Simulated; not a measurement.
# Simulated STM of Fe monolayer on Hf(0001), started ferromagnetic, part 2 of 4

What would an STM show on Fe monolayer on Hf(0001), started ferromagnetic at several biases?

Plane-wave DFT, PBE, built-in PAW (the session's first sound run).

So far, work function, upper face (eV): step 2 (relaxation) 3.86.

## (3) Band densities for the images

This step: plane-wave DFT, PBE, built-in PAW; Tersoff-Hamann images.

In the Tersoff-Hamann model the current follows the density of the states between the Fermi level and the bias, at the tip's place. That density is a faint tail, so the mesh is dense, empty bands are added and converged tightly, and narrow windows give the spectrum.

Input file input.yaml:

```yaml
crystal:
  lattice:
    - [6.4, 0.0, 0.0]
    - [1.6, 2.7712812921, 0.0]
    - [0.0, 0.0, 26.7516288]
  atoms:
    - { symbol: Hf, position: [0.0, 0.0, 0.3177376624] }
    - { symbol: Hf, position: [0.5, 0.0, 0.3177376624] }
    - { symbol: Hf, position: [0.33333333, 0.66666667, 0.4123562002] }
    - { symbol: Hf, position: [0.83333333, 0.66666667, 0.4123562002] }
    - { symbol: Hf, position: [-1.05e-08, 1.05e-08, 0.508389117] }
    - { symbol: Hf, position: [0.4999999895, 1.05e-08, 0.508389117] }
    - { symbol: Hf, position: [0.3333333304, 0.6666666696, 0.604522231] }
    - { symbol: Hf, position: [0.8333333304, 0.6666666696, 0.604522231] }
    - { symbol: Fe, position: [-1.177e-07, 1.177e-07, 0.674680227], spin: 3.0 }
    - { symbol: Fe, position: [0.4999998823, 1.177e-07, 0.674680227], spin: 3.0 }
magnetization:
  spin_polarized: true
kpoints:
  mp_grid: { grid: [12, 24, 1] }
hamiltonian:
  xc: pbe
scf:
  occupations: { method: fermi_dirac, width: 0.05 }
  convergence: { dr2_threshold: 1.0e-09 }
  n_extra_bands: 22
efield:
  axis: 3
  dipole_correction: true
  ramp_position: 0.97
  ramp_width: 0.06
output:
  band_densities:
    - { e_range: [-0.05, 0] }
    - { e_range: [-0.4, 0] }
    - { e_range: [-1.2, 0] }
    - { e_range: [0, 0.05] }
    - { e_range: [0, 0.4] }
    - { e_range: [0, 1.2] }
    - { e_range: [-2.0, -1.8] }
    - { e_range: [-1.8, -1.6] }
    - { e_range: [-1.6, -1.4] }
    - { e_range: [-1.4, -1.2] }
    - { e_range: [-1.2, -1.0] }
    - { e_range: [-1.0, -0.8] }
    - { e_range: [-0.8, -0.6] }
    - { e_range: [-0.6, -0.4] }
    - { e_range: [-0.4, -0.2] }
    - { e_range: [-0.2, 0.0] }
    - { e_range: [0.0, 0.2] }
    - { e_range: [0.2, 0.4] }
    - { e_range: [0.4, 0.6] }
    - { e_range: [0.6, 0.8] }
    - { e_range: [0.8, 1.0] }
    - { e_range: [1.0, 1.2] }
    - { e_range: [1.2, 1.4] }
    - { e_range: [1.4, 1.6] }
    - { e_range: [1.6, 1.8] }
    - { e_range: [1.8, 2.0] }
  band_residual_tolerance: 0.0001
  dos: { projected: true, e_range: [-5, 4] }
  write_potential: true
  write_density: true
  volumetric_format: npy
```

Run with:

```console
dft run input.yaml --threads 4 --pin off --max-ram 6144MiB --backend cpu --events-out ev --progress --plain --runs-dir out
```

Numbers of over 12 decimals in the logs are rounded to 6 here.

The program printed:

```text
Warning: the band count 142 (scf.n_extra_bands) hosts the net moment |M| = 6.0000 μB (N_el = 240) but caps the reachable moment at 2·n_bands − N_el = 44.0000 μB, below the 148 bands that the automatic rule leaves for it — a moment growing past the seed, or the majority channel's smearing tail, pins there with fewer empty majority states than that count leaves; raise or omit scf.n_extra_bands unless the cap is intended
[...]
Crystal: 10 atoms, lattice volume = 474.472 Å³
Basis set: ecut = 420 eV, 9361 PW (Γ)
Bands: 142, of which v1, the nominal top of the filled ones, is band 120 counted from 1 (119 counted from 0)
Symmetry: 4 space group operations
k-points: 85 of 288 (time reversal used)
[...]
Starting moments: Σ|m| = 6 μB on 2 of 10 sites
[...]
SCF iter   1: F=—  HF=-134729.885036 eV  |F-HF|=—  |Δ(HF+E_count)|=         —  Δρ=1.92e-2 (↑1.55e-2 ↓1.92e-2)  dr2=8.64e1  dr2_m=1.23e-1  M=5.159 μB ∫|m|=6.421 μB  β_m=1.00  ethr=3.10e-3  p=0.000 e·Å  D=1.41e-7 V/Å  ΔV_dip=-0.00 eV  dr2_dipole=1.78e1  V_vac-E_F(+/−)=6.74/6.74 eV  ⟨swp⟩=9.9  Hψ=80133  notcnv=0  defer=137
[...]
SCF iter  22: F=-134726.591635 eV  HF=-134726.591635 eV  |F-HF|=9.02e-10  |Δ(HF+E_count)|=  6.98e-10  Δρ=2.40e-7 (↑8.14e-8 ↓2.40e-7)  dr2=8.89e-10  dr2_m=7.96e-11  M=4.862 μB ∫|m|=6.557 μB  ethr=1.00e-12  p=0.053 e·Å  D=2.04e-2 V/Å  ΔV_dip=-0.54 eV  dr2_dipole=3.66e-10  V_vac-E_F(+/−)=3.84/4.38 eV  ⟨swp⟩=23.3  Hψ=98504  notcnv=0
SCF 1 converged in 22 iterations: F = -134726.591635 eV  dr2 = 8.89e-10
[...]
solved again in the potential of the output density, not every published eigenvalue holds within its bar: in spin ↑, 3311 eigenvalues moved, the lowest at band 0; the one that moved furthest (k=68, band 1), published at -81.921 eV, moved by -0.00027 eV, against a bar of 0.00014 eV; in spin ↓, 3115 eigenvalues moved, the lowest at band 0; the one that moved furthest (k=68, band 1), published at -79.093 eV, moved by -0 [...]
WARN: The input density's exchange-correlation potential varies sharply where the density is thin. Do not read a vacuum level from v_tot or v_xc, or from such a field of the output density. On a cell that repeats whose density bears no net charge and no dipole along the vacuum's axis use v_es (v_loc + v_h of the components); under efield.dipole_correction with no amplitude use v_es + v_field, which holds any external [...]
NSCF: frozen V_eff on 85 k-points
efield: sawtooth ramp at fractional position 0.9700 (kept from the solve that this one continues, or follows in the run), width 0.0600; the density the first Hamiltonian is built on has a dipole p = 0.053 e·Å; the dipole correction subtracts the counter field D = 2.04e-2 V/Å, which shifts the + side's vacuum level by -0.54 eV against the − side's; the planar-averaged density in the ramp window peaks in size at 7.6e-6 e/Å³
SCF converged after 22 iterations
the last check of whether an eigenvalue changes by more than its tolerance under the output density was not made (no_room)
Magnetization: 4.8615 μB (122.4308 up, 117.5692 down)
Absolute magnetization: 6.5642 μB (∫|ρ↑−ρ↓|, with the PAW one-centre terms)
[...]
Per-site moments (μB) at R_I (Å): [(0.034231, 1.292666), (0.034231, 1.292666), (-0.010855, 1.292666), (-0.010855, 1.292666), (0.068745, 1.305306), (0.068745, 1.305306), (-0.184124, 1.086361), (-0.184124, 1.086361), (2.511637, 1.086361), (2.511637, 1.086361)]
Free energy (F): -134726.591635 eV
[...]
Internal energy: -134726.472135 eV  (E = F + TS)
E sigma→0 (E₀):  -134726.531885 eV
Entropy (-TS):   -0.119500 eV (-11.950 meV/atom)
Fermi energy:    6.123860 eV
Dipole field:    D = 0.020368 V/Å  (p = 0.053407 e·Å, saw-weighted, corrected)
Work function:   Φ+ = 3.8365 eV   Φ− = 4.3814 eV
[...]
--- Band table (eV; the first three rows and the last of 170) ---
  k-point 0 ↑: bands = [... 116 lower, 5.1034, 5.2098, 5.8519, 6.0249, 6.4362, 6.4952, 6.6624, 7.2191, ... 18 higher]
  k-point 1 ↑: bands = [... 116 lower, 5.1206, 5.2176, 5.8684, 6.0168, 6.4193, 6.4409, 6.6425, 7.1409, ... 18 higher]
  k-point 2 ↑: bands = [... 116 lower, 5.1604, 5.2475, 5.9051, 5.9810, 6.2903, 6.3592, 6.5954, 6.9454, ... 18 higher]
  k-point 84 ↓: bands = [... 116 lower, 5.7337, 5.7337, 6.1543, 6.1543, 6.2492, 6.2492, 6.5397, 6.5397, ... 18 higher]
--- Band densities, each state counted as filled ---
  window                                       electrons  max residual (eV)  cut levels
  e_range: [-0.05, 0]                0.298611 + 0.270833             2.4e-6           0
  e_range: [-0.4, 0]                 2.562500 + 3.618056             2.8e-6           0
  e_range: [-1.2, 0]                 6.680556 + 9.437500             2.8e-6           0
  e_range: [0, 0.05]                 0.236111 + 0.583333             3.0e-6           0
  e_range: [0, 0.4]                  2.097222 + 3.600694             7.5e-6           0
  e_range: [0, 1.2]                  7.604167 + 9.878472             4.8e-5           0
  e_range: [-2, -1.8]                1.954861 + 0.715278             1.1e-6           0
  e_range: [-1.8, -1.6]              1.222222 + 0.381944             1.2e-6           0
  e_range: [-1.6, -1.4]              1.520833 + 1.142361             1.6e-6           0
  e_range: [-1.4, -1.2]              1.513889 + 1.107639             1.2e-6           0
  e_range: [-1.2, -1]                1.059028 + 1.871528             1.9e-6           0
  e_range: [-1, -0.8]                1.239583 + 1.187500             1.4e-6           0
  e_range: [-0.8, -0.6]              1.048611 + 1.385417             1.1e-6           0
  e_range: [-0.6, -0.4]              0.770833 + 1.375000             1.2e-6           0
  e_range: [-0.4, -0.2]              1.364583 + 2.225694             2.4e-6           0
  e_range: [-0.2, 0]                 1.197917 + 1.392361             2.8e-6           0
  e_range: [0, 0.2]                  0.937500 + 2.208333             7.5e-6           0
  e_range: [0.2, 0.4]                1.159722 + 1.392361             6.8e-6           0
  e_range: [0.4, 0.6]                1.302083 + 1.239583             4.9e-5           0
  e_range: [0.6, 0.8]                0.902778 + 1.732639             4.7e-5           0
  e_range: [0.8, 1]                  1.312500 + 1.666667             5.0e-5           0
  e_range: [1, 1.2]                  1.989583 + 1.638889             4.8e-5           0
  e_range: [1.2, 1.4]                1.256944 + 1.586806             1.1e-5           0
  e_range: [1.4, 1.6]                1.072917 + 1.812500             8.0e-6           0
  e_range: [1.6, 1.8]                1.194444 + 1.263889             6.8e-6           0
  e_range: [1.8, 2]                  0.958333 + 1.250000             5.8e-6           0
```

Run time: 9.6 min. Hardware: 4 threads of Intel Xeon 6975P-C (Granite Rapids), shared host; peak memory 4.9 GiB; 37 min of CPU time.

Reading the cycles: dr2 is the Hartree energy of the density residual (eV), the measure of convergence; HF is the Harris–Foulkes estimate of the energy, which meets the free energy F at convergence.

Numbers from this step:

```yaml
energy_at_zero_smearing: -134726.5319 eV
total_moment: 4.862 μB
work_function_upper_face: 3.837 eV
work_function_lower_face: 4.381 eV
dipole_along_the_normal: 0.05341 e·Å
decay_constant_at_minus_0p05_v: 1.089 Å⁻¹
decay_constant_at_minus_0p4_v: 1.130 Å⁻¹
decay_constant_at_minus_1p2_v: 1.151 Å⁻¹
decay_constant_at_plus_0p05_v: 1.164 Å⁻¹
decay_constant_at_plus_0p4_v: 1.027 Å⁻¹
decay_constant_at_plus_1p2_v: 0.9019 Å⁻¹
step_between_the_vacuum_levels: -0.5449 eV
```

Tip height over the top atom over a1 and a2. Constant current at the density 1.797e-05 e/Å^3, sample bias +0.05 V.

Ten even steps from '_' (2.76 Å) to '@' (3.13 Å):
```
____--++**##%%##**==::____::==**##%%##**++--__
....--++##%%%%%%##++--..__::==**##%%%%##**==..
::..--++##%%%%%%%%**==::..::==**%%%%%%%%##++::
--::--++##%%@@@@%%##++--::::==**%%@@@@%%##**==
==----++##%%@@@@@@%%**==----==**%%@@@@@@%%**++
++----++##%%@@@@@@%%##++==--==**%%@@@@@@%%##++
++====++##%%@@@@@@@@##**====++**%%@@@@@@@@%%**
**++==++**%%@@@@@@@@%%**++==++**%%@@@@@@@@%%##
##++++++**%%@@@@@@@@%%##**++++**##%%@@@@@@%%##
##**++++**##%%@@@@@@%%##**++++**##%%@@@@@@@@%%
##**++++**##%%@@@@@@%%##**++++**##%%@@@@@@@@%%
##**++++**##%%%%@@@@%%##**++++++**##%%@@@@%%%%
##**++++++**##%%%%%%%%##****++++**##%%%%%%%%%%
##**++++++****##%%%%%%##****++++****##%%%%%%##
##**++++++++**##########****++++++****########
****++++++++++************++++++++++**********
++++++++++++++++++++++++++++++++++++++++++++++
++++++++++++++++++====++++++++++++++++++++====
====++++++++++++====--====++++++++++++====----
----==++++++++++==--::::--==++++++++++==--::::
::--==++******++==::....::==++******++==--::..
..::==++******++==::..__..--++********==--..__
__..--++**####**++--..__..--++**####**++--..__
__..--++**######++--..____::==**######**==::__
```
Columns: a1 from 0 to 0.978; rows upwards: a2 from 0 to 0.958.

Tip height over the top atom over a1 and a2. Constant current at the density 5.471e-07 e/Å^3, sample bias +0.05 V.

Ten even steps from '_' (4.43 Å) to '@' (4.56 Å):
```
____::==++####**++--..____..--++**####++==::__
____..==**######**==::____..--++######**==::..
..__::--**##%%%%##++--..__..--++##%%%%##++--..
::..::--**##%%%%%%**==::....--++##%%%%%%**==::
::::::==**##@@@@%%##++--::::--++##%%@@%%##++--
--::::==**##@@@@@@%%**==::::--++##%%@@@@%%**==
==----==++##@@@@@@%%**++------++##%%@@@@%%##++
++==--==++##@@@@@@@@##++==--==++##%%@@@@@@%%**
**======++##%%@@@@@@%%**++====++**%%@@@@@@%%**
**++====++**%%@@@@@@%%**++====++**%%@@@@@@%%##
**++====++**##%%@@@@%%##++====++**##%%@@@@%%##
**++++==++**##%%%%%%%%##**++==++++##%%%%%%%%##
**++++==++++**##%%%%####**++==++++**####%%####
**++++==++++****######****++++++++++**######**
**++++====++++**********++++++==++++++********
++++++====++++++++++++++++++++==++++++++++++++
==============================================
--======++======--------======++========------
::--====++++====--::::::--====++++====--::::::
::::--==++++====--::....::--==++++++==--::....
..::--==++++++==--........--==++++++==--::....
__..::==++++++==--..____..::==++++++++--::..__
____::==++****++--::______::--++****++==::..__
____::==++******==::..____..--++******++--..__
```
Columns: a1 from 0 to 0.978; rows upwards: a2 from 0 to 0.958.

Tip height over the top atom over a1 and a2. Constant current at the density 1.013e-03 e/Å^3, sample bias +1.2 V.

Values in Å, 12 rows by 16 columns, each cell a mean:
```
3.027 3.023 3.011 2.999 2.993 2.999 3.011 3.023 3.027 3.021 3.010 2.997 2.994 3.001 3.014 3.024
3.022 3.021 3.013 3.003 2.996 2.997 3.006 3.017 3.022 3.020 3.012 3.001 2.996 2.998 3.009 3.018
3.013 3.014 3.010 3.003 2.997 2.996 3.001 3.009 3.013 3.014 3.009 3.002 2.996 2.997 3.003 3.009
3.003 3.004 3.003 3.000 2.997 2.995 2.997 3.000 3.003 3.004 3.003 3.000 2.996 2.995 2.998 3.001
2.994 2.993 2.993 2.994 2.995 2.995 2.995 2.995 2.994 2.993 2.993 2.994 2.995 2.995 2.996 2.995
2.989 2.984 2.983 2.986 2.992 2.996 2.997 2.993 2.988 2.983 2.983 2.987 2.993 2.996 2.996 2.993
2.989 2.981 2.976 2.979 2.989 2.998 3.001 2.997 2.988 2.979 2.975 2.981 2.990 2.998 3.001 2.996
2.995 2.983 2.973 2.975 2.985 2.999 3.006 3.004 2.994 2.980 2.973 2.976 2.988 3.000 3.006 3.003
3.004 2.991 2.977 2.974 2.984 3.000 3.011 3.012 3.004 2.987 2.976 2.975 2.987 3.002 3.012 3.012
3.015 3.002 2.985 2.978 2.984 3.000 3.014 3.020 3.014 2.997 2.983 2.978 2.987 3.002 3.017 3.020
3.023 3.012 2.995 2.984 2.987 3.000 3.015 3.025 3.023 3.008 2.993 2.984 2.988 3.002 3.019 3.025
3.027 3.020 3.005 2.992 2.990 3.000 3.014 3.026 3.027 3.017 3.003 2.991 2.991 3.002 3.018 3.027
```
Columns: a1 from 0 to 0.978; rows upwards: a2 from 0 to 0.958.

Tip height over the top atom over a1 and a2. Constant current at the density 3.010e-04 e/Å^3, sample bias -1.2 V.

Values in Å, 12 rows by 16 columns, each cell a mean:
```
2.987 2.989 2.993 2.996 2.997 2.996 2.993 2.989 2.987 2.990 2.994 2.997 2.997 2.996 2.992 2.988
2.990 2.991 2.991 2.991 2.990 2.990 2.991 2.991 2.991 2.991 2.991 2.991 2.990 2.990 2.991 2.991
2.996 2.996 2.994 2.990 2.986 2.985 2.988 2.993 2.996 2.996 2.994 2.989 2.986 2.985 2.989 2.993
3.001 3.004 3.001 2.994 2.987 2.983 2.986 2.995 3.001 3.004 3.001 2.993 2.985 2.983 2.988 2.996
3.004 3.011 3.010 3.002 2.991 2.984 2.986 2.996 3.005 3.011 3.009 3.000 2.989 2.983 2.987 2.997
3.007 3.015 3.018 3.011 2.999 2.989 2.987 2.996 3.008 3.017 3.017 3.009 2.997 2.988 2.988 2.997
3.006 3.017 3.022 3.018 3.007 2.994 2.989 2.996 3.008 3.019 3.023 3.017 3.004 2.993 2.989 2.997
3.004 3.016 3.024 3.023 3.014 3.000 2.992 2.995 3.006 3.019 3.025 3.022 3.011 2.999 2.991 2.996
3.001 3.012 3.022 3.024 3.017 3.005 2.994 2.993 3.002 3.015 3.023 3.023 3.015 3.003 2.993 2.993
2.995 3.006 3.016 3.020 3.017 3.006 2.996 2.990 2.996 3.009 3.018 3.020 3.015 3.005 2.993 2.991
2.990 2.998 3.008 3.014 3.013 3.005 2.996 2.989 2.991 3.001 3.010 3.014 3.012 3.004 2.994 2.988
2.987 2.992 3.000 3.005 3.006 3.002 2.995 2.988 2.987 2.994 3.001 3.005 3.005 3.001 2.993 2.988
```
Columns: a1 from 0 to 0.978; rows upwards: a2 from 0 to 0.958.

Density over a1 and a2. Constant height 4.5 Å over the top atom, sample bias +0.05 V.

Ten even steps from '_' (4.68 × 1e-7 e/Å³) to '@' (6.31 × 1e-7 e/Å³):
```
____..--++**##**==::..____..--==**##**++--..__
____..--++**####++--..____..::==**####**==::__
____..--++##%%##**==::..__..::==**%%%%##++--..
......--++##%%%%##++--......::++##%%%%%%**==::
::..::--++##%%@@%%**==::....--==##%%@@%%##++--
--::::--++##@@@@@@##++--::::--==##%%@@@@%%**==
==::::--++##@@@@@@%%**==--::--==**%%@@@@%%**==
==------++##%%@@@@%%##++------==**%%@@@@@@##++
++==----++**%%@@@@@@##++==----==**%%@@@@@@%%**
**==--==++**%%@@@@@@##**====--==**##@@@@@@%%**
**++======**##%%@@%%%%**++======++##%%@@@@%%##
**++======++**##%%%%##**++======++**##%%%%%%##
**++======++**########**++======++++**######**
**++========++**********++========++**********
++++========++++++++++++++==========++++++++++
==========================================++==
==============================================
------========--------------========----------
::::--========--::::::::::--========----::::::
..::--========--::......::----======--::::....
__..::--==++==--::..____..::--==++====::....__
__..::--==++++==::..______::--==++++==--..____
____::--++++++==--..______..--==++++++--::____
____..--++****++==::______..--==****++==::..__
```
Columns: a1 from 0 to 0.978; rows upwards: a2 from 0 to 0.958.

[end of part 2 of 4]

[Logs are printed without paths, hosts, clocks, repeated set-up lines and the standing remarks that a program may print on its own settings, such as how far it seeks lower states.]

[Hosts, paths, dates, database ids (printed as entryN), source tags and the programs' standing remarks are cut or masked in the printed files.]
